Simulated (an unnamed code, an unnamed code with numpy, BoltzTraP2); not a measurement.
# Strain and the band edges of KScSe2 (invented, chalcopyrite type), part 2 of 2

What does a small strain do to the gap and valleys of KScSe2 (invented, chalcopyrite type)? The cell was relaxed beforehand at this level; its volume lies 26.7 % under that of the starting entry.

unnamed code; DFT PBEsol, scalar-relativistic, plane waves, PAW.

So far. Step 5 (Strained cell: uniform, -0.5 %): The pressure is 0.38 GPa.

## Step 8: Strained cell: along z, +0.5 %

A stretch along z gives the potentials and stresses for that axis.

The input, input.yaml:

```yaml
crystal:
  lattice:
    - [-3.6900335383, 3.6900335383, 4.7472088845]
    - [3.6900335383, -3.6900335383, 4.7472088845]
    - [3.6900335383, 3.6900335383, -4.7472088845]
  atoms:
    - { symbol: K, position: [0.0, 0.0, 0.0] }
    - { symbol: K, position: [0.75, 0.25, 0.5] }
    - { symbol: Sc, position: [0.5, 0.5, 0.0] }
    - { symbol: Sc, position: [0.25, 0.75, 0.5] }
    - { symbol: Se, position: [0.375, 0.8005741275, -0.0744258725] }
    - { symbol: Se, position: [0.875, 0.4494258725, 0.0744258725] }
    - { symbol: Se, position: [0.1994258725, 0.125, 0.5744258725] }
    - { symbol: Se, position: [0.5505741275, 0.625, 0.4255741275] }
kpoints:
  mp_grid: { grid: [4, 4, 4] }
hamiltonian:
  xc: pbesol
scf:
  occupations: { method: gaussian, width: 0.01 }
  n_extra_bands: 9
output:
  forces: true
  stress: true
  eigenvalues: true
  eigenstates:
    kpoints:
      - [0.0, 0.0, 0.0]
      - [0.5, 0.0, 0.5]
      - [0.0, 0.5, 0.0]
      - [0.5, 0.0, 0.0]
      - [0.0, 0.5, 0.5]
      - [-0.408987441, 0.408987441, -0.408987441]
      - [-0.408987441, 0.408987441, 0.408987441]
  write_potential: true
  volumetric_format: npy
relax:
  adjacent_minimum: "off"
  f_tol: 0.002
  max_steps: 30
```

Run with:

```console
$ dft run input.yaml --threads 4 --pin off --max-ram 9216MiB --backend cpu --events-out ev --progress --plain --runs-dir out
```

Numbers of over 12 decimals in the logs are rounded to 6 here.

The program printed:

```text
[...]
Crystal: 8 atoms, lattice volume = 258.559 Å³
Basis set: ecut = 420 eV, 5055 PW (Γ), exchange–correlation on 96×96×96 points (8 copies of the dense FFT grid, shifted against one another)
Bands: 61, of which v1, the nominal top of the filled ones, is band 52 counted from 1 (51 counted from 0)
Symmetry: 8 space group operations
[...]
atoms:
    - { symbol: K, position: [0, 0, 0] }
    - { symbol: K, position: [0.750000, 0.250000, 0.500000] }
    - { symbol: Sc, position: [0.500000, 0.500000, 0] }
    - { symbol: Sc, position: [0.250000, 0.750000, 0.500000] }
    - { symbol: Se, position: [0.375000, 0.800060, -0.074940] }
    - { symbol: Se, position: [0.875000, 0.449940, 0.074940] }
    - { symbol: Se, position: [0.199940, 0.125, 0.574940] }
    - { symbol: Se, position: [0.550060, 0.625000, 0.425060] }
[key lines of the parts left out:]
SCF converged after 2 iterations
Free energy (F): -28963.036912 eV
Fermi energy:    5.219859 eV
P = ⅓ Tr σ = -0.0752 GPa (-0.752 kbar)
```

Elapsed: 4.7 s, on 4 threads of AMD EPYC 9R45, shared host; peak memory 0.84 GiB; 18 s of CPU time.

From the run's Fermi level; bands 1 to 52 are filled. Levels at the listed points:

```tsv
k1	k2	k3	band 50 (eV)	band 51 (eV)	band 52 (eV)	band 53 (eV)	band 54 (eV)	band 55 (eV)
0	0	0	-1.959	-1.509	-1.509	1.285	1.443	1.727
0.5	0	0.5	-1.767	-1.532	-1.495	1.42	1.532	1.747
0	0.5	0	-1.767	-1.532	-1.495	1.42	1.532	1.747
0.5	0	0	-1.767	-1.532	-1.495	1.42	1.532	1.747
0	0.5	0.5	-1.767	-1.532	-1.495	1.42	1.532	1.747
-0.409	0.409	-0.409	-1.738	-1.399	-1.283	1.544	1.673	1.7
-0.409	0.409	0.409	-1.738	-1.399	-1.283	1.544	1.673	1.7
```

## Step 9: Strained cell: along z, -0.5 %

The opposite sign, so that central differences cancel the even orders.

The cell differs from the one that the last finished run ended in (a 7.055 → 7.023 Å, b 7.055 → 7.023 Å, c 7.055 → 7.023 Å, α 116.9 → 116.6°, β 116.9 → 116.6°, γ 95.4 → 96.0°).

input.yaml, as its differences from that of step 8:

```diff
@@ -2,5 +2,5 @@
   lattice:
-    - [-3.6900335383, 3.6900335383, 4.7472088845]
-    - [3.6900335383, -3.6900335383, 4.7472088845]
-    - [3.6900335383, 3.6900335383, -4.7472088845]
+    - [-3.6900335383, 3.6900335383, 4.6999729752]
+    - [3.6900335383, -3.6900335383, 4.6999729752]
+    - [3.6900335383, 3.6900335383, -4.6999729752]
   atoms:
```

The program printed:

```text
[...]
Crystal: 8 atoms, lattice volume = 255.986 Å³
Basis set: ecut = 420 eV, 4999 PW (Γ), exchange–correlation on 96×96×96 points (8 copies of the dense FFT grid, shifted against one another)
Bands: 61, of which v1, the nominal top of the filled ones, is band 52 counted from 1 (51 counted from 0)
Symmetry: 8 space group operations
[...]
atoms:
    - { symbol: K, position: [0, 0, 0] }
    - { symbol: K, position: [0.75, 0.25, 0.500000] }
    - { symbol: Sc, position: [0.5, 0.5, 0] }
    - { symbol: Sc, position: [0.25, 0.75, 0.500000] }
    - { symbol: Se, position: [0.375000, 0.801087, -0.073913] }
    - { symbol: Se, position: [0.875, 0.448913, 0.073913] }
    - { symbol: Se, position: [0.198913, 0.125000, 0.573913] }
    - { symbol: Se, position: [0.551087, 0.625000, 0.426087] }
[key lines of the parts left out:]
SCF converged after 2 iterations
Free energy (F): -28963.036912 eV
Fermi energy:    5.311518 eV
P = ⅓ Tr σ = 0.0719 GPa (0.719 kbar)
```

Run time: 4.6 s. Hardware: 4 threads; peak memory 0.83 GiB.

From the run's Fermi level; bands 1 to 52 are filled. Levels at the listed points:

```tsv
k1	k2	k3	band 50 (eV)	band 51 (eV)	band 52 (eV)	band 53 (eV)	band 54 (eV)	band 55 (eV)
0	0	0	-1.95	-1.522	-1.522	1.274	1.444	1.734
0.5	0	0.5	-1.77	-1.532	-1.494	1.411	1.529	1.742
0	0.5	0	-1.77	-1.532	-1.494	1.411	1.529	1.742
0.5	0	0	-1.77	-1.532	-1.494	1.411	1.529	1.742
0	0.5	0.5	-1.77	-1.532	-1.494	1.411	1.529	1.742
-0.409	0.409	-0.409	-1.745	-1.39	-1.27	1.541	1.67	1.698
-0.409	0.409	0.409	-1.745	-1.39	-1.27	1.541	1.67	1.698
```

## Step 10: Deformation potentials

Levels of different cells share no zero. Differences between bands need none; single edges are taken against the potential at the nuclei and a deep semicore band.

This step: DFT PBEsol, scalar-relativistic, plane waves, PAW (unnamed code with numpy post-processing).

This step gave:

| Property | Result |
| --- | --- |
| modulus for uniform scaling (Voigt) | 24.4 GPa |
| conduction volume potential | 0.266 eV, from the deepest semicore band |
| valence volume potential | 1.036 eV, from the deepest semicore band |
| longitudinal constants | 50.9, 50.9, 12.9 GPa, along x, y and z of the run's Cartesian frame, ions relaxed |
| effective acoustic potentials | 0.98, 1.63 eV, electrons and holes, as the scattering model takes them: the volume part, with a shear part where a uniaxial potential or b and d were obtained; below cubic symmetry the r.m.s. over the strain directions that were run, each counted once |
| bulk modulus | 12.6 GPa |
| volume deformation potential of the gap | -0.769 eV, dE_gap/dlnV |
| pressure coefficient of the gap | -243.6 meV/GPa |

Central differences at +-0.005; hydro per unit volume strain; mean over a degenerate set; potential at the nuclei: smooth potential under a Gaussian of 0.2 Å, mean over atoms; neither reference gives absolute potentials. Deformation, by row:

```tsv
strain	band	point	kx (Å⁻¹)	ky (Å⁻¹)	kz (Å⁻¹)	dE/d(strain), from the electrostatic potential at the nuclei (eV)	the same from the deepest semicore band (eV)	lowest branch less the mean (eV)	highest branch less the mean (eV)
hydro	conduction	Γ	0	0	0	0.173	0.266	-	-
hydro	conduction	N	0.426	0	-0.333	1.23	1.324	-	-
hydro	valence	(-0.59,-0.41,0.41)	0	0.155	-0.665	0.942	1.036	-	-
xx	conduction	Γ	0	0	0	-0.545	-0.279	-	-
xx	conduction	N	0.426	0	-0.333	0.639	0.905	-	-
xx	conduction	N	0	-0.426	-0.333	1.66	1.926	-	-
xx	valence	(-0.59,-0.41,0.41)	0	0.155	-0.665	1.578	1.844	-	-
xx	valence	(-0.59,-0.41,0.41)	-0.155	0	-0.665	2.003	2.269	-	-
zz	conduction	Γ	0	0	0	1.6	1.358	-	-
zz	conduction	N	0.426	0	-0.333	1.381	1.139	-	-
zz	valence	(-0.59,-0.41,0.41)	0	0.155	-0.665	-0.763	-1.005	-	-
```

One per cent more volume, by uniform scaling, moves the gap of 2.56 eV by -8 meV.

## Step 11: Summary of results

* modulus for uniform scaling (Voigt): 24.4 GPa
* conduction volume potential: 0.266 eV, from the deepest semicore band
* valence volume potential: 1.036 eV, from the deepest semicore band
* longitudinal constants: 50.9, 50.9, 12.9 GPa, along x, y and z of the run's Cartesian frame, ions relaxed
* effective acoustic potentials: 0.98, 1.63 eV, electrons and holes, as the scattering model takes them: the volume part, with a shear part where a uniaxial potential or b and d were obtained; below cubic symmetry the r.m.s. over the strain directions that were run, each counted once
* bulk modulus: 12.6 GPa
* volume deformation potential of the gap: -0.769 eV, dE_gap/dlnV
* pressure coefficient of the gap: -243.6 meV/GPa

In words: The gap changes by -0.77 eV per unit of uniform volume strain, and by -244 meV per GPa of hydrostatic pressure. Uniform shrinking of the cell opens the gap. Pressure strains the axes unevenly, the soft one most, so the pressure coefficient follows from the strain along each axis and is not the volume potential over the bulk modulus. Differences between bands need no reference. Shifts of a single edge depend on the reference, and neither one used here is absolute. Spin–orbit coupling is left out, which can shift and split bands of the heavier elements. The structure was built on a prototype and is not known to exist; its stability against other structures was not tested. Below cubic symmetry pressure strains the axes unequally, so the pressure coefficient is built from the potentials along the axes and differs from −a/B.

[Launcher and loader lines and one remark on files are left out of these logs.]

[Logs are printed without paths, hosts, clocks, repeated set-up lines and the standing remarks that a program may print on its own settings, such as how far it seeks lower states.]

[Hosts, paths, dates, database ids (printed as entryN), source tags and the programs' standing remarks are cut or masked in the printed files.]
